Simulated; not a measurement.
**What other settings do to the phonons of CaHfSe3 (model cell, started as cubic perovskite with Hf in the octahedra)**

Wanted: the effect of changed and faulty phonon settings on CaHfSe3 (model cell, started as cubic perovskite with Hf in the octahedra).

Method: DFT LDA, scalar-relativistic, plane waves, PAW; PAW set soft_1.

Most raw output is cut from this account.

The structure was built from a prototype and need not be the compound's stable phase.

## (1) The structure

It takes space group Pm-3m (No. 221, cubic). Conventional cell: a = 5.075 Å, b = 5.075 Å, c = 5.075 Å, α = 90.00°, β = 90.00°, γ = 90.00°. Nearest to Ca lie 12 Se at 3.59 Å. Hf has 6 Se at 2.54 Å nearest. Se has 2 Hf at 2.54 Å and 4 Ca at 3.59 Å nearest. Farther neighbours and most contacts between anions are not listed.

## (2) Modes at Γ

The cell comes from relaxations at this level that are not shown. The zone centre comes first: it holds the modes that light can see, as far as symmetry allows. No field response is asked, since the mesh shows no gap.

Contents of input.yaml:

```yaml
crystal:
  lattice:
    - [5.0745860677, 0.0, 0.0]
    - [0.0, 5.0745860677, 0.0]
    - [0.0, 0.0, 5.0745860677]
  atoms:
    - { symbol: Ca, position: [0.0, 0.0, 0.0] }
    - { symbol: Hf, position: [0.5, 0.5, 0.5] }
    - { symbol: Se, position: [0.5, 0.5, 0.0] }
    - { symbol: Se, position: [0.5, 0.0, 0.5] }
    - { symbol: Se, position: [0.0, 0.5, 0.5] }
kpoints:
  mp_grid: { grid: [8, 8, 8] }
hamiltonian:
  xc: lda
  pseudopotentials: { kind: paw, paw: { folder: soft_1 }, xc_functional: pbe }
scf:
  occupations: { method: methfessel_paxton, width: 0.2 }
output:
  eigenvalues: true
phonons:
  method: dfpt
```

Started as:

```bash
$ dft run input.yaml --threads 4 --pin off --max-ram 16384MiB --backend cpu --events-out ev --progress --plain --runs-dir out
```

Wall time 2.1 min (4 threads of Arm Neoverse V2, shared host); peak memory 2.5 GiB.

This step gave:

| Property | Result |
| --- | --- |
| volume per atom | 26.14 Å³ |
| gap on the k-mesh | 0 eV |
| sum-rule residual before enforcement | 4.44e-5 eV/Å² |
| point group | m-3m |
| highest optical mode at the zone centre (no LO-TO term) | 250.4 cm⁻¹ |
| lowest optical zone-centre mode | -118.7 cm⁻¹ |

Patterns of degenerate modes are one choice out of their space. The modes at Γ (shares of kinetic energy by element, %) (negative means imaginary):

```csv
mode,frequency (cm⁻¹),symmetry,Ca %,Hf %,Se %
1,-118.7,T1u,81,0,19
2,-118.7,T1u,81,0,19
3,-118.7,T1u,81,0,19
4,-78.0,T2u,0,0,100
5,-78.0,T2u,0,0,100
6,-78.0,T2u,0,0,100
7,-45.5,T1u,10,48,42
8,-45.5,T1u,10,48,42
9,-45.5,T1u,10,48,42
10,0.0,acoustic,9,39,52
11,0.0,acoustic,9,39,52
12,0.0,acoustic,9,39,52
13,250.4,T1u,0,13,87
14,250.4,T1u,0,13,87
15,250.4,T1u,0,13,87
```

Displacements in mode 3 (-118.7 cm⁻¹), the largest set to 1:
```
Ca1  0.02 -0.27  1.00
Hf2  0.00  0.00  0.02
Se3  0.00  0.06 -0.07
Se4  0.00  0.02 -0.24
Se5  0.00  0.06 -0.24
```

Displacements in mode 8 (-45.5 cm⁻¹), the largest set to 1:
```
Ca1 -0.01 -0.25 -0.97
Hf2  0.01  0.26  1.00
Se3 -0.01 -0.25  0.20
Se4 -0.01  0.05 -0.99
Se5  0.00 -0.25 -0.99
```

Before it was imposed, the acoustic sum rule was missed by 4.4e-5 eV/Å². Small misses are needed for a sound result but don't prove that mesh and cutoff are converged. The lowest optical mode is imaginary, 118.7i cm⁻¹, so the energy falls along it.

## (3) Response at finite wavevector

Stability and thermal properties need the whole zone. Linear response on a 2×2×2 q mesh gives force constants as far as a supercell of that size would.

Edit input.yaml of step 2 so:

```diff
@@ -22 +22,8 @@
   method: dfpt
+  qmesh: [2, 2, 2]
+  temperatures: { t_max: 1000, t_step: 50 }
+  qpath:
+    path:
+      - [[0.0, 0.0, 0.0], [0.0, 0.5, 0.0], [0.5, 0.5, 0.0], [0.0, 0.0, 0.0], [0.5, 0.5, 0.5], [0.0, 0.5, 0.0]]
+      - [[0.5, 0.5, 0.5], [0.5, 0.5, 0.0]]
+    npoints: 10
```

The job ended after 9.2 min (4 threads; peak memory 2.2 GiB; 36 min of CPU time).

This step gave:

```
sum-rule residual before enforcement                    : 4.02e-5 eV/Å²
lowest frequency on the path                            : -118.7 cm⁻¹
highest frequency on the path or at a solved wavevector : 301.8 cm⁻¹
lowest mode on the q mesh (acoustic modes at Γ apart)   : -118.7 cm⁻¹
```

Frequencies (cm⁻¹) solved at each irreducible wavevector; negative means imaginary. Frequencies by wavevector, by row:

```csv
q in reciprocal lattice units,star,mode 1,mode 2,mode 3,mode 4,mode 13,mode 14,mode 15
0 0 0,1,-118.7,-118.7,-118.7,-78,250.4,250.4,250.4
0 0 -0.5,3,-107.9,-107.9,-64,-64,252.7,252.7,278.3
0 -0.5 -0.5,3,-109.6,-109.6,-106.9,-85.9,205.8,255.9,290.7
-0.5 -0.5 -0.5,1,-112,-112,-112,-110.7,175.1,175.1,301.8
```

Symmetry leaves 4 wavevectors to solve. The lowest mode among them, the acoustic zeros apart, lies at Γ and is imaginary, 118.7i cm⁻¹, so the energy falls along it.

## (4) Test: finite displacements in the unit cell alone

The change under test: finite displacements in the unit cell alone. Against the base run the input also has a cap on SCF iterations.

This step: DFT LDA, scalar-relativistic, plane waves, PAW.

input.yaml, the sections that differ from step 3:

```yaml
scf:
  occupations: { method: methfessel_paxton, width: 0.2 }
  max_iter: 60
phonons:
  method: fd
# crystal, kpoints, hamiltonian, output: as in step 3
```

The job ended after 0.02 s (4 threads; peak memory 0.031 GiB).

The program refused the input before any cycle.

The program's message: “Error: invalid value for `phonons.supercell`: required by the finite-displacement method on a deck with neither qmesh nor qpoints — the diagonal repeat sets the real-space truncation of the force cons …”

The fault put into the input: finite displacements without a supercell.

## (5) Test: coarser exchange-correlation grid

The change under test: coarser exchange-correlation grid. A coarse grid for exchange and correlation breaks translation symmetry slightly, which shows in the acoustic modes.

This step: DFT LDA, scalar-relativistic, plane waves, PAW; PAW set soft_1.

Edit input.yaml of step 4 so:

```diff
@@ -18,3 +18,2 @@
   occupations: { method: methfessel_paxton, width: 0.2 }
-  max_iter: 60
 output:
@@ -22,2 +21,11 @@
 phonons:
-  method: fd
+  method: dfpt
+  qmesh: [2, 2, 2]
+  temperatures: { t_max: 1000, t_step: 50 }
+  qpath:
+    path:
+      - [[0.0, 0.0, 0.0], [0.0, 0.5, 0.0], [0.5, 0.5, 0.0], [0.0, 0.0, 0.0], [0.5, 0.5, 0.5], [0.0, 0.5, 0.0]]
+      - [[0.5, 0.5, 0.5], [0.5, 0.5, 0.0]]
+    npoints: 10
+basis:
+  xc_grid: 1
```

Wall time 5.2 min (4 threads); peak memory 2.1 GiB.

The run was cut off at the time limit after its SCF cycle had converged; no result of it is taken.

The program's message: “Warning:”

## (6) What came out

| Quantity | Value |
| --- | --- |
| highest optical mode at the zone centre (no LO-TO term), base | 250 cm⁻¹ |
| lowest optical zone-centre mode, base | -119 cm⁻¹ |

In words: With finite displacements in the unit cell alone the run was refused at the start: finite displacements without a supercell. With coarser exchange-correlation grid the run was stopped at its time limit after 312 s, which says nothing on the setting. The base run itself has imaginary modes: it ran to its end, but the structure is not a minimum. With no gap, or one that is small against the smearing, the frequencies hang on the k mesh and the smearing, most of all near Kohn anomalies. A semilocal functional can close a gap that the real compound would have, so the metallic treatment may be an artefact of the level. Spin-orbit coupling is left out, which can matter for the heavy elements here. The PAW files were made for PBE and serve the other functionals too. The starting cell was built on a prototype and not taken from a measurement, so the phase need not exist. These are harmonic frequencies at zero temperature: anharmonic shifts, linewidths and thermal expansion are left out.

[Logs are printed without paths, hosts, clocks, repeated set-up lines and the standing remarks that a program may print on its own settings, such as how far it seeks lower states.]

[Hosts, paths, dates, database ids (printed as entryN), source tags and the programs' standing remarks are cut or masked in the printed files.]
